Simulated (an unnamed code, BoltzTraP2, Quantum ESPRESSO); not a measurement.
# Quantum ESPRESSO and the unnamed code on the carriers of PbO (invented, started as wurtzite)

Aim: do two plane-wave programs agree on the gap, masses and deformation potentials of PbO (invented, started as wurtzite)?

Main program and level: Quantum ESPRESSO 7.5 and the unnamed code; DFT PBEsol, scalar-relativistic, plane waves, PseudoDojo stringent norm-conserving pseudopotentials, in the first sound run; inputs show where later runs differ.

## Step 1: The starting structure

The structure is hexagonal, space group P6_3mc (No. 186). The conventional cell has a = 4.044 Å, b = 4.044 Å, c = 5.918 Å, α = 90.00°, β = 90.00°, γ = 120.00°. Nearest to Pb lie 4 O at 2.34 to 2.42 Å. O has 4 Pb at 2.34 to 2.42 Å nearest. Farther neighbours and most contacts between anions are not listed.

As a file:

```cif
data_structure
_symmetry_space_group_name_H-M 'P6_3mc'
_symmetry_Int_Tables_number 186
_cell_length_a 4.0441
_cell_length_b 4.0441
_cell_length_c 5.9185
_cell_angle_alpha 90.000
_cell_angle_beta 90.000
_cell_angle_gamma 120.000
_cell_volume 83.83
loop_
_atom_site_label
_atom_site_type_symbol
_atom_site_symmetry_multiplicity
_atom_site_Wyckoff_symbol
_atom_site_fract_x
_atom_site_fract_y
_atom_site_fract_z
_atom_site_occupancy
Pb1 Pb 2 b 0.33333 0.66667 0.98965 1
O1 O 2 b 0.33333 0.66667 0.38535 1
```

## Step 2: Ground state, Quantum ESPRESSO

The self-consistent density of the unstrained cell, on which its band runs build.

The input, scf.in:

```
 &control
    calculation='scf',
    prefix='x',
    outdir='./tmp',
    pseudo_dir='./pseudo',
    tprnfor=.true.,
    tstress=.true.,
 /
 &system
    ibrav=0,
    nat=4,
    ntyp=2,
    ecutwfc=92.0,
    occupations='fixed',
    nbnd=30,
 /
 &electrons
    conv_thr=1.0d-12,
    mixing_beta=0.7,
    electron_maxstep=100,
 /
ATOMIC_SPECIES
 Pb    207.2000  Pb.upf
 O      15.9990  O.upf
CELL_PARAMETERS angstrom
     4.044100745    0.000000000    0.000000000
    -2.022050372    3.502293980    0.000000000
     0.000000000    0.000000000    5.918473755
ATOMIC_POSITIONS crystal
 Pb     0.333333333   0.666666667  -0.010354232
 Pb     0.666666667   0.333333333   0.489645768
 O      0.333333333   0.666666667   0.385354232
 O      0.666666667   0.333333333   0.885354232
K_POINTS automatic
 9 9 4 0 0 0
```

Run with:

```
OMP_NUM_THREADS=1 mpirun -n 4 pw.x -nk 4 -in scf.in > scf.out
```

The program printed:

```text
Program PWSCF v.7.5

     This program is part of the open-source Quantum ESPRESSO suite
     for quantum simulation of materials; please cite
         "P. Giannozzi et al., J. Phys.:Condens. Matter 21 395502 (2009);
         "P. Giannozzi et al., J. Phys.:Condens. Matter 29 465901 (2017);
         "P. Giannozzi et al., J. Chem. Phys. 152 154105 (2020);
     in publications or presentations arising from this work. More details at

     Message from routine setup:
     using ibrav=0 with symmetry is DISCOURAGED, use correct ibrav instead

     G-vector sticks info
     --------------------
     sticks:   dense  smooth     PW     G-vecs:    dense   smooth      PW
     Sum        1483    1483    421                67539    67539   10189

     Using Slab Decomposition

     bravais-lattice index     =            0
     lattice parameter (alat)  =       7.6422  a.u.
     unit-cell volume          =     565.6931 (a.u.)^3
     number of atoms/cell      =            4
     number of atomic types    =            2
     number of electrons       =        56.00
     number of Kohn-Sham states=           30
     kinetic-energy cutoff     =      92.0000  Ry
     charge density cutoff     =     368.0000  Ry
     scf convergence threshold =      1.0E-12
     mixing beta               =       0.7000
     number of iterations used =            8  plain     mixing
     Exchange-correlation= PBESOL
                           (   1   4  10   8   0   0   0)

     celldm(1)=   7.642243  celldm(2)=   0.000000  celldm(3)=   0.000000
     celldm(4)=   0.000000  celldm(5)=   0.000000  celldm(6)=   0.000000

     crystal axes: (cart. coord. in units of alat)
               a(1) = (   1.000000   0.000000   0.000000 )
               a(2) = (  -0.500000   0.866025   0.000000 )
               a(3) = (   0.000000   0.000000   1.463483 )

     reciprocal axes: (cart. coord. in units 2 pi/alat)
               b(1) = (  1.000000  0.577350 -0.000000 )
               b(2) = (  0.000000  1.154701  0.000000 )
               b(3) = (  0.000000 -0.000000  0.683301 )

     PseudoPot. # 1 for Pb read from file:
     ./pseudo/Pb.upf
     Pseudo is Norm-conserving + core correction, Zval = 22.0
     Using radial grid of 1678 points,  6 beta functions with:
                l(1) =   0
                l(2) =   0
                l(3) =   1
                l(4) =   1
                l(5) =   2
                l(6) =   2

     PseudoPot. # 2 for O  read from file:
     ./pseudo/O.upf
     Pseudo is Norm-conserving + core correction, Zval =  6.0
     Using radial grid of  936 points,  5 beta functions with:
                l(1) =   0
                l(2) =   0
                l(3) =   1
                l(4) =   1
                l(5) =   2

     atomic species   valence    mass     pseudopotential
     Pb               22.00   207.20000     Pb( 1.00)
     O                 6.00    15.99900     O ( 1.00)

     12 Sym. Ops. (no inversion) found ( 6 have fractional translation)

   Cartesian axes

     site n.     atom                  positions (alat units)
         1        Pb     tau(   1) = (  -0.0000000   0.5773503  -0.0151532  )
         2        Pb     tau(   2) = (   0.5000000   0.2886751   0.7165884  )
         3        O      tau(   3) = (  -0.0000000   0.5773503   0.5639595  )
         4        O      tau(   4) = (   0.5000000   0.2886751   1.2957011  )

     number of k points=    36
                       cart. coord. in units 2pi/alat
        k(    1) = (   0.0000000   0.0000000   0.0000000), wk =   0.0061728
        k(    2) = (   0.0000000   0.0000000   0.1708253), wk =   0.0123457
        k(    3) = (   0.0000000   0.0000000  -0.3416506), wk =   0.0061728
        k(    4) = (   0.0000000   0.1283001   0.0000000), wk =   0.0370370
        k(    5) = (   0.0000000   0.1283001   0.1708253), wk =   0.0740741
        k(    6) = (   0.0000000   0.1283001  -0.3416506), wk =   0.0370370
        k(    7) = (   0.0000000   0.2566001   0.0000000), wk =   0.0370370
        k(    8) = (   0.0000000   0.2566001   0.1708253), wk =   0.0740741
        k(    9) = (   0.0000000   0.2566001  -0.3416506), wk =   0.0370370
        k(   10) = (   0.0000000   0.3849002   0.0000000), wk =   0.0370370
        k(   11) = (   0.0000000   0.3849002   0.1708253), wk =   0.0740741
        k(   12) = (   0.0000000   0.3849002  -0.3416506), wk =   0.0370370
        k(   13) = (   0.0000000   0.5132002   0.0000000), wk =   0.0370370
        k(   14) = (   0.0000000   0.5132002   0.1708253), wk =   0.0740741
        k(   15) = (   0.0000000   0.5132002  -0.3416506), wk =   0.0370370
        k(   16) = (   0.1111111   0.1924501   0.0000000), wk =   0.0370370
[...]
k(   29) = (   0.2222222   0.3849002   0.1708253), wk =   0.0740741
        k(   30) = (   0.2222222   0.3849002  -0.3416506), wk =   0.0370370
        k(   31) = (   0.2222222   0.5132002   0.0000000), wk =   0.0740741
        k(   32) = (   0.2222222   0.5132002   0.1708253), wk =   0.1481481
        k(   33) = (   0.2222222   0.5132002  -0.3416506), wk =   0.0740741
        k(   34) = (   0.3333333   0.5773503   0.0000000), wk =   0.0123457
        k(   35) = (   0.3333333   0.5773503   0.1708253), wk =   0.0246914
        k(   36) = (   0.3333333   0.5773503  -0.3416506), wk =   0.0123457

     Dense  grid:    67539 G-vectors     FFT dimensions: (  48,  48,  72)

     Initial potential from superposition of free atoms

     starting charge      55.9961, renormalised to      56.0000
     Starting wfcs are   34 randomized atomic wfcs

     per-process dynamical memory:    79.0 Mb

     Self-consistent Calculation

     iteration #  1     ecut=    92.00 Ry     beta= 0.70
     Davidson diagonalization with overlap
     ethr =  1.00E-02,  avg # of iterations =  2.0

     total energy              =    -903.50210283 Ry
     estimated scf accuracy    <       1.38696282 Ry

     iteration #  2     ecut=    92.00 Ry     beta= 0.70
     Davidson diagonalization with overlap
     ethr =  2.48E-03,  avg # of iterations =  4.6

     total energy              =    -903.20068539 Ry
     estimated scf accuracy    <       6.53385707 Ry

     iteration #  3     ecut=    92.00 Ry     beta= 0.70
     Davidson diagonalization with overlap
     ethr =  2.48E-03,  avg # of iterations =  4.2

     total energy              =    -904.28826052 Ry
     estimated scf accuracy    <       0.03589831 Ry

     iteration #  4     ecut=    92.00 Ry     beta= 0.70
     Davidson diagonalization with overlap
     ethr =  6.41E-05,  avg # of iterations =  3.0

     total energy              =    -904.28110214 Ry
[...]
-8.0547  -7.9279  -6.2839  -6.2707  -6.2530  -6.2455  -6.2416  -6.2244
    -6.2184  -6.1355  -6.1261  -5.3299   2.3769   3.0751   6.0646   6.7072
     7.4175   7.4589   7.6056   7.8060  13.0774  13.9661

          k = 0.0000 0.1283 0.1708 (  8449 PWs)   bands (ev):

  -129.1229-129.1229 -70.7632 -70.7631 -70.7631 -70.7630 -70.7630 -70.7626
    -8.0226  -7.9286  -6.2883  -6.2839  -6.2609  -6.2576  -6.2203  -6.2006
    -6.1466  -6.1340  -6.1208  -5.5013   2.4510   2.9315   6.3799   6.8117
     7.3148   7.3491   7.8576   7.9658  12.8028  13.7635

          k = 0.0000 0.1283-0.3417 (  8436 PWs)   bands (ev):

  -129.1229-129.1229 -70.7631 -70.7631 -70.7630 -70.7630 -70.7628 -70.7628
    -7.9602  -7.9602  -6.2801  -6.2801  -6.2796  -6.2796  -6.1752  -6.1752
    -6.1608  -6.1608  -5.8532  -5.8532   2.6588   2.6588   6.9549   6.9549
     7.0640   7.0640   8.1684   8.1684  12.8620  12.8620

          k = 0.0000 0.2566 0.0000 (  8446 PWs)   bands (ev):

  -129.1229-129.1229 -70.7632 -70.7632 -70.7632 -70.7630 -70.7629 -70.7625
    -8.0464  -7.9402  -6.2815  -6.2568  -6.2440  -6.2238  -6.2214  -6.2061
    -6.1548  -6.1210  -6.0713  -5.3014   2.3186   2.7772   5.5185   6.4458
     7.2596   7.2795   7.9641   8.6075  12.7539  13.3534

          k = 0.0000 0.2566 0.1708 (  8440 PWs)   bands (ev):

  -129.1229-129.1229 -70.7632 -70.7631 -70.7631 -70.7630 -70.7630 -70.7626
    -8.0170  -7.9384  -6.2760  -6.2668  -6.2525  -6.2307  -6.2119  -6.1929
    -6.1666  -6.1313  -5.9828  -5.4456   2.3194   2.6445   5.9411   6.5661
     7.1563   7.2658   8.1071   8.6880  12.4519  12.8498

          k = 0.0000 0.2566-0.3417 (  8422 PWs)   bands (ev):

  -129.1229-129.1229 -70.7632 -70.7632 -70.7630 -70.7630 -70.7628 -70.7628
[...]
6.8596   6.8596   8.5997   8.5997  12.2774  12.2774

          k = 0.0000 0.3849 0.0000 (  8402 PWs)   bands (ev):

  -129.1229-129.1229 -70.7632 -70.7632 -70.7631 -70.7631 -70.7629 -70.7626
[...]
6.9537   7.1194   8.3804   9.1132  12.1192  13.1711

          k = 0.0000 0.3849 0.1708 (  8436 PWs)   bands (ev):

  -129.1229-129.1229 -70.7633 -70.7632 -70.7631 -70.7630 -70.7629 -70.7626
[...]
6.9775   7.1098   8.3833   9.1469  11.9277  12.4397

          k = 0.0000 0.3849-0.3417 (  8432 PWs)   bands (ev):

  -129.1229-129.1229 -70.7633 -70.7633 -70.7631 -70.7631 -70.7627 -70.7627
[...]
6.7060   6.7060   8.8612   8.8612  11.8371  11.8371

          k = 0.0000 0.5132 0.0000 (  8420 PWs)   bands (ev):

  -129.1229-129.1229 -70.7633 -70.7632 -70.7631 -70.7630 -70.7629 -70.7627
[...]
6.6730   7.0149   8.6699   9.2998  11.8382  12.7842

          k = 0.0000 0.5132 0.1708 (  8431 PWs)   bands (ev):

  -129.1229-129.1229 -70.7633 -70.7632 -70.7632 -70.7630 -70.7629 -70.7627
[...]
6.8626   6.9427   8.5687   9.3089  11.6656  12.2709

          k = 0.0000 0.5132-0.3417 (  8458 PWs)   bands (ev):

  -129.1229-129.1229 -70.7633 -70.7633 -70.7631 -70.7631 -70.7627 -70.7627
[...]
6.7262   6.7262   8.9285   8.9285  11.6760  11.6760

          k = 0.1111 0.1925 0.0000 (  8451 PWs)   bands (ev):

  -129.1229-129.1229 -70.7632 -70.7632 -70.7632 -70.7630 -70.7629 -70.7625
[...]
7.2807   7.3350   7.8919   8.4473  13.1366  13.1951

          k = 0.1111 0.1925 0.1708 (  8433 PWs)   bands (ev):

[...]
k = 0.1111 0.1925-0.3417 (  8440 PWs)   bands (ev):

[...]
k = 0.1111 0.3208 0.0000 (  8416 PWs)   bands (ev):

[...]
k = 0.1111 0.3208 0.1708 (  8432 PWs)   bands (ev):

[...]
k = 0.1111 0.3208-0.3417 (  8434 PWs)   bands (ev):

[...]
k = 0.1111 0.4491 0.0000 (  8417 PWs)   bands (ev):

[...]
k = 0.1111 0.4491 0.1708 (  8423 PWs)   bands (ev):

[...]
k = 0.1111 0.4491-0.3417 (  8430 PWs)   bands (ev):

[...]
k = 0.1111 0.5774 0.0000 (  8440 PWs)   bands (ev):

[...]
k = 0.1111 0.5774 0.1708 (  8430 PWs)   bands (ev):

[...]
k = 0.1111 0.5774-0.3417 (  8450 PWs)   bands (ev):

[...]
k = 0.2222 0.3849 0.0000 (  8412 PWs)   bands (ev):

[...]
k = 0.2222 0.3849 0.1708 (  8434 PWs)   bands (ev):

  -129.1229-129.1229 -70.7633 -70.7632 -70.7632 -70.7630 -70.7629 -70.7626
[...]
k = 0.2222 0.3849-0.3417 (  8418 PWs)   bands (ev):

  -129.1229-129.1229 -70.7633 -70.7633 -70.7631 -70.7631 -70.7627 -70.7627
[...]
k = 0.2222 0.5132 0.0000 (  8421 PWs)   bands (ev):

  -129.1229-129.1229 -70.7633 -70.7632 -70.7631 -70.7630 -70.7629 -70.7627
[...]
k = 0.2222 0.5132 0.1708 (  8415 PWs)   bands (ev):

  -129.1229-129.1229 -70.7633 -70.7632 -70.7632 -70.7630 -70.7628 -70.7627
[...]
6.3563   6.8210   9.2719   9.7528  12.2105  12.5202

          k = 0.2222 0.5132-0.3417 (  8412 PWs)   bands (ev):

  -129.1229-129.1229 -70.7633 -70.7633 -70.7631 -70.7631 -70.7627 -70.7627
    -7.9728  -7.9728  -6.2591  -6.2591  -6.2253  -6.2253  -6.1820  -6.1820
    -6.1498  -6.1498  -5.4692  -5.4692   1.9113   1.9113   5.8471   5.8471
     6.9583   6.9583   9.4633   9.4633  11.8914  11.8914

          k = 0.3333 0.5774 0.0000 (  8430 PWs)   bands (ev):

  -129.1229-129.1229 -70.7633 -70.7632 -70.7632 -70.7630 -70.7628 -70.7628
    -8.0041  -8.0041  -6.3227  -6.2081  -6.2081  -6.2036  -6.1811  -6.1811
    -6.1671  -6.1145  -5.4143  -5.4143   2.1028   2.1028   4.9838   6.1535
     6.1535   6.4419   9.7150   9.7150  13.0217  13.3803

          k = 0.3333 0.5774 0.1708 (  8403 PWs)   bands (ev):

  -129.1229-129.1229 -70.7633 -70.7632 -70.7632 -70.7631 -70.7627 -70.7627
    -7.9889  -7.9889  -6.2944  -6.2352  -6.2352  -6.2004  -6.1715  -6.1644
    -6.1644  -6.1443  -5.4257  -5.4257   1.9889   1.9889   5.1745   6.2004
     6.5541   6.5541   9.6871   9.6871  12.7849  12.7849

          k = 0.3333 0.5774-0.3417 (  8454 PWs)   bands (ev):

  -129.1229-129.1229 -70.7633 -70.7633 -70.7632 -70.7632 -70.7627 -70.7627
    -7.9732  -7.9732  -6.2543  -6.2543  -6.2267  -6.2267  -6.1799  -6.1799
    -6.1561  -6.1561  -5.4370  -5.4370   1.8866   1.8866   5.6626   5.6626
     7.0041   7.0041   9.6330   9.6330  12.0566  12.0566

     highest occupied, lowest unoccupied level (ev):     9.7766   11.6656

!    total energy              =    -904.28530729 Ry
     estimated scf accuracy    <          2.7E-13 Ry

     The total energy is the sum of the following terms:
     one-electron contribution =    -519.24447388 Ry
     hartree contribution      =     263.35216444 Ry
     xc contribution           =    -151.15753936 Ry
     ewald contribution        =    -497.23545850 Ry

     convergence has been achieved in  17 iterations

     Forces acting on atoms (cartesian axes, Ry/au):

     atom    1 type  1   force =     0.00000000    0.00000000   -0.00000342
     atom    2 type  1   force =     0.00000000    0.00000000   -0.00000342
     atom    3 type  2   force =     0.00000000    0.00000000    0.00000342
     atom    4 type  2   force =     0.00000000    0.00000000    0.00000342

     Total force =     0.000007     Total SCF correction =     0.000003
     SCF correction compared to forces is large: reduce conv_thr to get better values

     Computing stress (Cartesian axis) and pressure

          total   stress  (Ry/bohr**3)                   (kbar)     P=       13.34
   0.00011936  -0.00000000   0.00000000           17.56       -0.00        0.00
  -0.00000000   0.00011936   0.00000000           -0.00       17.56        0.00
  -0.00000000  -0.00000000   0.00003325           -0.00       -0.00        4.89

     Writing all to output data dir ./tmp/x.save/ :
     XML data file, charge density, pseudopotentials, collected wavefunctions

   JOB DONE.
```

The job ended after 49 s (4 MPI ranks of Arm Neoverse V2, shared host; peak memory 0.15 GiB).

Numbers from this step:

| Property | Result |
| --- | --- |
| free energy | -12303.4284 eV |
| energy per atom | -3075.8571 eV |
| volume per atom | 20.96 Å³ |
| pressure | 1.334 GPa |
| gap on the ground-state mesh | 1.889 eV |

At this level the gap is 1.89 eV on the k-mesh of the self-consistent run, which can miss the band edges.

[end of part 1 of 4]

[Launcher and loader lines and one remark on files are left out of these logs.]

[Logs are printed without paths, hosts, clocks, repeated set-up lines and the standing remarks that a program may print on its own settings, such as how far it seeks lower states.]

[Hosts, paths, dates, database ids (printed as entryN), source tags and the programs' standing remarks are cut or masked in the printed files.]
